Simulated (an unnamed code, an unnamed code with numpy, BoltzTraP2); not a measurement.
## Li3SI (invented, antiperovskite type): deformation potentials from strained cells

What does a small strain do to the gap and valleys of Li3SI (invented, antiperovskite type)? The cell was relaxed beforehand at this level; its volume lies 30.3 % under that of the starting entry.

Program: the unnamed code. Level of theory: DFT LDA, scalar-relativistic, plane waves, PAW. Results are calculated unless marked as measured.

Report form: the programs' logs are mostly left out.

## Step 1: The starting structure

Symmetry: Pm-3m, No. 221, cubic system. Conventional cell: a = 4.610 Å, b = 4.610 Å, c = 4.610 Å, α = 90.00°, β = 90.00°, γ = 90.00°. Nearest to I lie 12 Li at 3.26 Å. Nearest to S lie 6 Li at 2.31 Å. Nearest to Li lie 2 S at 2.31 Å and 8 Li at 3.26 Å and 4 I at 3.26 Å. Farther neighbours and most contacts between anions are not listed.

## Step 2: Tight relaxation

The runs that follow take small differences, which need a base closer to rest than an ordinary relaxation gives.

File input.yaml:

```yaml
crystal:
  lattice:
    - [4.6102669576, 0.0, 0.0]
    - [0.0, 4.6102669576, 0.0]
    - [0.0, 0.0, 4.6102669576]
  atoms:
    - { symbol: I, position: [0.0, 0.0, 0.0] }
    - { symbol: S, position: [0.5, 0.5, 0.5] }
    - { symbol: Li, position: [0.5, 0.5, 0.0] }
    - { symbol: Li, position: [0.5, 0.0, 0.5] }
    - { symbol: Li, position: [0.0, 0.5, 0.5] }
kpoints:
  mp_grid: { grid: [6, 6, 6] }
hamiltonian:
  xc: lda
scf:
  occupations: { method: fixed }
output:
  forces: true
  stress: true
  eigenvalues: true
relax:
  adjacent_minimum: "off"
  f_tol: 0.001
  max_steps: 60
  cell: { stress_tol: 0.01 }
```

Command:

```console
$ dft run input.yaml --threads 4 --pin off --max-ram 9216MiB --backend cpu --events-out ev --progress --plain --runs-dir out
```

Run time: 1.9 s. Hardware: 4 threads of Arm Neoverse V2, shared host; peak memory 0.4 GiB; 6.4 s of CPU time.

Little changed from the start: no atom moved by 0.005 Å and no cell edge by 0.1 %.

This step gave:

| Item | Value |
| --- | --- |
| free energy | -8836.6761 eV |
| pressure | -0.004609 GPa |
| energy per atom | -1767.3352 eV |
| volume per atom | 19.59 Å³ |
| VBM k | 0, -0.5, -0.5 |
| CBM k | 0, -0.5, -0.5 |
| gap on the ground-state mesh | 3.226 eV |
| direct gap on the ground-state mesh | 3.226 eV |

## Step 3: Curvature at the band edges

Central differences along 13 directions give the curvature at each extremum. Two step lengths are used, which the caption names.

File input.yaml:

```yaml
crystal:
  lattice:
    - [4.6098687129, 0.0, 0.0]
    - [0.0, 4.6098687129, 0.0]
    - [0.0, 0.0, 4.6098687129]
  atoms:
    - { symbol: I, position: [0.0, 0.0, 0.0] }
    - { symbol: S, position: [0.5, 0.5, 0.5] }
    - { symbol: Li, position: [0.5, 0.5, 0.0] }
    - { symbol: Li, position: [0.5, 0.0, 0.5] }
    - { symbol: Li, position: [0.0, 0.5, 0.5] }
kpoints:
  mp_grid: { grid: [6, 6, 6] }
hamiltonian:
  xc: lda
scf:
  occupations: { method: gaussian, width: 0.01 }
  n_extra_bands: 11
output:
  eigenvalues: true
  eigenstates:
    kpoints:
      - [0.0, -0.5, -0.5]
      - [0.005869467, -0.5, -0.5]
      - [0.0, -0.494130533, -0.5]
      - [0.0, -0.5, -0.494130533]
      - [0.00415034, -0.49584966, -0.5]
      - [0.00415034, -0.50415034, -0.5]
      - [0.00415034, -0.5, -0.49584966]
      - [0.00415034, -0.5, -0.50415034]
      [... 151 more points cut here ...]
checkpoint:
  read: start.run
  write: ck
  compress: false
  write_wavefunctions: false
  write_every: 100000
```

Elapsed: 3.4 s, on 4 threads; peak memory 0.46 GiB.

Numbers from this step:

| Quantity | Value |
| --- | --- |
| gap | 3.225 eV |
| least direct gap at the extrema | 3.225 eV |

Principal masses from central differences at 0.008 and 0.03 1/Å; none where several bands meet, where no mass tensor could be fitted or where the gap at the point is too small for a parabola. Band extrema:

```csv
band,point,k1,k2,k3,valleys in the zone,degeneracy,E - E_VBM (eV),direct gap there (eV),m1 (m_e),m2 (m_e),m3 (m_e),DOS mass of one valley (m_e),conductivity mass (m_e),non-parabolicity (1/eV)
conduction,M,0,-0.5,-0.5,3,1,3.225,3.225,0.196,0.442,0.442,0.337,0.311,-
conduction,Γ,0,0,0,1,1,3.819,4.081,0.312,0.312,0.312,0.312,0.312,-
valence,M,0,-0.5,-0.5,3,2,0,3.225,-,-,-,-,-,-
```

The refined gap is 3.225 eV, within a few meV of the value on the ground-state mesh. Spin–orbit coupling is left out, and with these heavy atoms it can move the edges and change the masses.

## Step 4: Strained cell: uniform, +0.5 %

Uniform scaling of the cell gives the volume potentials and the stiffness against it.

The cell differs from the one that the last finished run ended in (a 4.610 → 4.633 Å, b 4.610 → 4.633 Å, c 4.610 → 4.633 Å).

File input.yaml:

```yaml
crystal:
  lattice:
    - [4.6329180564, 0.0, 0.0]
    - [0.0, 4.6329180564, 0.0]
    - [0.0, 0.0, 4.6329180564]
  atoms:
    - { symbol: I, position: [0.0, 0.0, 0.0] }
    - { symbol: S, position: [0.5, 0.5, 0.5] }
    - { symbol: Li, position: [0.5, 0.5, 0.0] }
    - { symbol: Li, position: [0.5, 0.0, 0.5] }
    - { symbol: Li, position: [0.0, 0.5, 0.5] }
kpoints:
  mp_grid: { grid: [4, 4, 4] }
hamiltonian:
  xc: lda
scf:
  occupations: { method: gaussian, width: 0.01 }
  n_extra_bands: 8
output:
  forces: true
  stress: true
  eigenvalues: true
  eigenstates:
    kpoints:
      - [0.0, 0.5, 0.5]
      - [0.5, 0.0, 0.5]
      - [0.5, 0.5, 0.0]
      - [0.0, 0.0, 0.0]
      - [0.0, 0.5, 0.5]
      - [0.5, 0.0, 0.5]
      - [0.5, 0.5, 0.0]
  write_potential: true
  volumetric_format: npy
```

Run time: 0.74 s. Hardware: 4 threads; peak memory 0.35 GiB.

A gap read on the k-mesh alone can miss the band edges.

From the run's Fermi level; bands 1 to 16 are filled. Levels at the listed points:

```csv
k1,k2,k3,band 14 (eV),band 15 (eV),band 16 (eV),band 17 (eV),band 18 (eV),band 19 (eV)
0,0.5,0.5,-2.615,-1.621,-1.621,1.621,3.304,3.484
0.5,0,0.5,-2.615,-1.621,-1.621,1.621,3.304,3.484
0.5,0.5,0,-2.615,-1.621,-1.621,1.621,3.304,3.484
0,0,0,-1.877,-1.877,-1.877,2.138,2.947,2.947
0,0.5,0.5,-2.615,-1.621,-1.621,1.621,3.304,3.484
0.5,0,0.5,-2.615,-1.621,-1.621,1.621,3.304,3.484
0.5,0.5,0,-2.615,-1.621,-1.621,1.621,3.304,3.484
```

The pressure is -0.46 GPa.

## Step 5: Strained cell: uniform, -0.5 %

The same strain reversed: the difference of the two runs gives the linear term.

The cell differs from the one that the last finished run ended in (a 4.633 → 4.587 Å, b 4.633 → 4.587 Å, c 4.633 → 4.587 Å).

input.yaml, as its differences from that of step 4:

```diff
@@ -2,5 +2,5 @@
   lattice:
-    - [4.6329180564, 0.0, 0.0]
-    - [0.0, 4.6329180564, 0.0]
-    - [0.0, 0.0, 4.6329180564]
+    - [4.5868193693, 0.0, 0.0]
+    - [0.0, 4.5868193693, 0.0]
+    - [0.0, 0.0, 4.5868193693]
   atoms:
```

Run time: 0.73 s. Hardware: 4 threads; peak memory 0.35 GiB.

From the run's Fermi level; bands 1 to 16 are filled. Levels at the listed points:

```csv
k1,k2,k3,band 14 (eV),band 15 (eV),band 16 (eV),band 17 (eV),band 18 (eV),band 19 (eV)
0,0.5,0.5,-2.636,-1.605,-1.605,1.605,3.368,3.46
0.5,0,0.5,-2.636,-1.605,-1.605,1.605,3.368,3.46
0.5,0.5,0,-2.636,-1.605,-1.605,1.605,3.368,3.46
0,0,0,-1.872,-1.872,-1.872,2.277,2.936,2.936
0,0.5,0.5,-2.636,-1.605,-1.605,1.605,3.368,3.46
0.5,0,0.5,-2.636,-1.605,-1.605,1.605,3.368,3.46
0.5,0.5,0,-2.636,-1.605,-1.605,1.605,3.368,3.46
```

The pressure is 0.50 GPa.

The run ends at a pressure of 0.50 GPa.

## Step 6: Strained cell: along z, +0.5 %

A stretch along z lowers the symmetry: it can split degenerate edges and shift valleys on the z axis against those on x and y.

The cell differs from the one that the last finished run ended in (a 4.587 → 4.610 Å, b 4.587 → 4.610 Å, c 4.587 → 4.633 Å).

input.yaml, as its differences from that of step 5:

```diff
@@ -2,5 +2,5 @@
   lattice:
-    - [4.5868193693, 0.0, 0.0]
-    - [0.0, 4.5868193693, 0.0]
-    - [0.0, 0.0, 4.5868193693]
+    - [4.6098687129, 0.0, 0.0]
+    - [0.0, 4.6098687129, 0.0]
+    - [0.0, 0.0, 4.6329180564]
   atoms:
```

Wall time 0.95 s (4 threads); peak memory 0.38 GiB.

From the run's Fermi level; bands 1 to 16 are filled. Levels at the listed points:

```csv
k1,k2,k3,band 14 (eV),band 15 (eV),band 16 (eV),band 17 (eV),band 18 (eV),band 19 (eV)
0,0.5,0.5,-2.61,-1.606,-1.603,1.632,3.339,3.494
0.5,0,0.5,-2.61,-1.606,-1.603,1.632,3.339,3.494
0.5,0.5,0,-2.625,-1.617,-1.617,1.603,3.32,3.46
0,0,0,-1.872,-1.872,-1.863,2.19,2.935,2.966
0,0.5,0.5,-2.61,-1.606,-1.603,1.632,3.339,3.494
0.5,0,0.5,-2.61,-1.606,-1.603,1.632,3.339,3.494
0.5,0.5,0,-2.625,-1.617,-1.617,1.603,3.32,3.46
```

At this level the gap is 3.21 eV on the k-mesh of the self-consistent run, which can miss the band edges.

## Step 7: Strained cell: along z, -0.5 %

The cell differs from the one that the last finished run ended in (c 4.633 → 4.587 Å).

input.yaml, as its differences from that of step 6:

```diff
@@ -4,3 +4,3 @@
     - [0.0, 4.6098687129, 0.0]
-    - [0.0, 0.0, 4.6329180564]
+    - [0.0, 0.0, 4.5868193693]
   atoms:
```

The job ended after 0.93 s (4 threads; peak memory 0.38 GiB).

From the run's Fermi level; bands 1 to 16 are filled. Levels at the listed points:

```csv
k1,k2,k3,band 14 (eV),band 15 (eV),band 16 (eV),band 17 (eV),band 18 (eV),band 19 (eV)
0,0.5,0.5,-2.634,-1.616,-1.613,1.601,3.341,3.456
0.5,0,0.5,-2.634,-1.616,-1.613,1.601,3.341,3.456
0.5,0.5,0,-2.618,-1.601,-1.601,1.631,3.36,3.493
0,0,0,-1.879,-1.871,-1.871,2.23,2.925,2.957
0,0.5,0.5,-2.634,-1.616,-1.613,1.601,3.341,3.456
0.5,0,0.5,-2.634,-1.616,-1.613,1.601,3.341,3.456
0.5,0.5,0,-2.618,-1.601,-1.601,1.631,3.36,3.493
```

The run ends at a pressure of 0.17 GPa.

## Step 8: Strained cell: shear along [111], +0.5 %

A shear along [111] gives the trigonal potential and C44.

The cell differs from the one that the last finished run ended in (c 4.587 → 4.610 Å, α 90.0 → 89.4°, β 90.0 → 89.4°, γ 90.0 → 89.4°).

input.yaml, as its differences from that of step 7:

```diff
@@ -2,5 +2,5 @@
   lattice:
-    - [4.6098687129, 0.0, 0.0]
-    - [0.0, 4.6098687129, 0.0]
-    - [0.0, 0.0, 4.5868193693]
+    - [4.6098687129, 0.0230493436, 0.0230493436]
+    - [0.0230493436, 4.6098687129, 0.0230493436]
+    - [0.0230493436, 0.0230493436, 4.6098687129]
   atoms:
```

Wall time 0.83 s (4 threads); peak memory 0.36 GiB; 2.5 s of CPU time.

From the run's Fermi level; bands 1 to 16 are filled. Levels at the listed points:

```csv
k1,k2,k3,band 14 (eV),band 15 (eV),band 16 (eV),band 17 (eV),band 18 (eV),band 19 (eV)
0,0.5,0.5,-2.634,-1.637,-1.603,1.603,3.304,3.467
0.5,0,0.5,-2.634,-1.637,-1.603,1.603,3.304,3.467
0.5,0.5,0,-2.634,-1.637,-1.603,1.603,3.304,3.467
0,0,0,-1.939,-1.855,-1.855,2.196,2.934,2.934
0,0.5,0.5,-2.634,-1.637,-1.603,1.603,3.304,3.467
0.5,0,0.5,-2.634,-1.637,-1.603,1.603,3.304,3.467
0.5,0.5,0,-2.634,-1.637,-1.603,1.603,3.304,3.467
```

The run ends at a pressure of 0.01 GPa.

## Step 9: Strained cell: shear along [111], -0.5 %

The cell differs from the one that the last finished run ended in (α 89.4 → 90.6°, β 89.4 → 90.6°, γ 89.4 → 90.6°).

input.yaml, as its differences from that of step 8:

```diff
@@ -2,5 +2,5 @@
   lattice:
-    - [4.6098687129, 0.0230493436, 0.0230493436]
-    - [0.0230493436, 4.6098687129, 0.0230493436]
-    - [0.0230493436, 0.0230493436, 4.6098687129]
+    - [4.6098687129, -0.0230493436, -0.0230493436]
+    - [-0.0230493436, 4.6098687129, -0.0230493436]
+    - [-0.0230493436, -0.0230493436, 4.6098687129]
   atoms:
```

The job ended after 0.83 s (4 threads; peak memory 0.36 GiB; 2.5 s of CPU time).

From the run's Fermi level; bands 1 to 16 are filled. Levels at the listed points:

```csv
k1,k2,k3,band 14 (eV),band 15 (eV),band 16 (eV),band 17 (eV),band 18 (eV),band 19 (eV)
0,0.5,0.5,-2.636,-1.642,-1.601,1.601,3.306,3.438
0.5,0,0.5,-2.636,-1.642,-1.601,1.601,3.306,3.438
0.5,0.5,0,-2.636,-1.642,-1.601,1.601,3.306,3.438
0,0,0,-1.915,-1.915,-1.825,2.195,2.932,2.932
0,0.5,0.5,-2.636,-1.642,-1.601,1.601,3.306,3.438
0.5,0,0.5,-2.636,-1.642,-1.601,1.601,3.306,3.438
0.5,0.5,0,-2.636,-1.642,-1.601,1.601,3.306,3.438
```

The run ends at a pressure of 0.01 GPa.

## Step 10: Deformation potentials

Levels of different cells share no zero. Differences between bands need none; single edges are taken against the potential at the nuclei and a deep semicore band.

This step: DFT LDA, scalar-relativistic, plane waves, PAW (unnamed code with numpy post-processing).

Numbers from this step:

```yaml
bulk_modulus: 32.1 GPa
conduction_volume_potential: -0.736 eV, from the deepest semicore band
valence_volume_potential: -1.763 eV, from the deepest semicore band
c11: 65.5 GPa
c12: 15.5 GPa
c44: 18.5 GPa
effective_acoustic_potentials: 0.74 eV, electrons, as the scattering model takes them: the volume part, with a shear part where a uniaxial potential or b and d were obtained; below cubic symmetry the r.m.s. over the strain directions that were run, each counted once
volume_deformation_potential_of_the_gap: 1.027 eV, dE_gap/dlnV
pressure_coefficient_of_the_gap: -32 meV/GPa
```

Central differences at +-0.005; hydro per unit volume strain; trig: xy = yz = xz; mean over a degenerate set; potential at the nuclei: smooth potential under a Gaussian of 0.2 Å, mean over atoms; neither reference gives absolute potentials. Deformation, by row:

```csv
strain,band,point,kx (Å⁻¹),ky (Å⁻¹),kz (Å⁻¹),"dE/d(strain), from the electrostatic potential at the nuclei (eV)",the same from the deepest semicore band (eV),lowest branch less the mean (eV),highest branch less the mean (eV)
hydro,conduction,M,0,-0.681,-0.681,1.365,-0.736,-,-
hydro,conduction,Γ,0,0,0,-3.791,-5.892,-,-
hydro,valence,M,0,-0.681,-0.681,0.338,-1.763,0,0
zz,conduction,M,0,-0.681,-0.681,3.3,1.198,-,-
zz,conduction,M,-0.681,-0.681,0,-2.517,-4.62,-,-
zz,conduction,Γ,0,0,0,-3.793,-5.895,-,-
zz,valence,M,0,-0.681,-0.681,1.182,-0.92,-0.29,0.29
zz,valence,M,-0.681,-0.681,0,-1.359,-3.462,0,0
trig,conduction,M,0,-0.681,-0.681,-0.008,0.004,-,-
trig,conduction,Γ,0,0,0,0.007,0.019,-,-
trig,valence,M,0,-0.681,-0.681,-0.013,-0.001,-3.728,3.728
```

One per cent more volume, by uniform scaling, moves the gap of 3.23 eV by +10 meV.

## Step 11: What came out

```yaml
bulk_modulus: 32.1 GPa
conduction_volume_potential: -0.736 eV, from the deepest semicore band
valence_volume_potential: -1.763 eV, from the deepest semicore band
c11: 65.5 GPa
c12: 15.5 GPa
c44: 18.5 GPa
effective_acoustic_potentials: 0.74 eV, electrons, as the scattering model takes them: the volume part, with a shear part where a uniaxial potential or b and d were obtained; below cubic symmetry the r.m.s. over the strain directions that were run, each counted once
volume_deformation_potential_of_the_gap: 1.027 eV, dE_gap/dlnV
pressure_coefficient_of_the_gap: -32 meV/GPa
```

In words: The gap changes by 1.03 eV per unit of uniform volume strain, and by -32 meV per GPa of hydrostatic pressure. Uniform shrinking of the cell narrows the gap. Differences between bands need no reference. Shifts of a single edge depend on the reference, and neither one used here is absolute. Spin–orbit coupling is left out, which can shift and split bands of the heavier elements. The structure was built on a prototype and is not known to exist; its stability against other structures was not tested. A zone-centre mode is imaginary: this structure is unstable and would distort.

[Launcher and loader lines and one remark on files are left out of these logs.]

[Logs are printed without paths, hosts, clocks, repeated set-up lines and the standing remarks that a program may print on its own settings, such as how far it seeks lower states.]

[Hosts, paths, dates, database ids (printed as entryN), source tags and the programs' standing remarks are cut or masked in the printed files.]
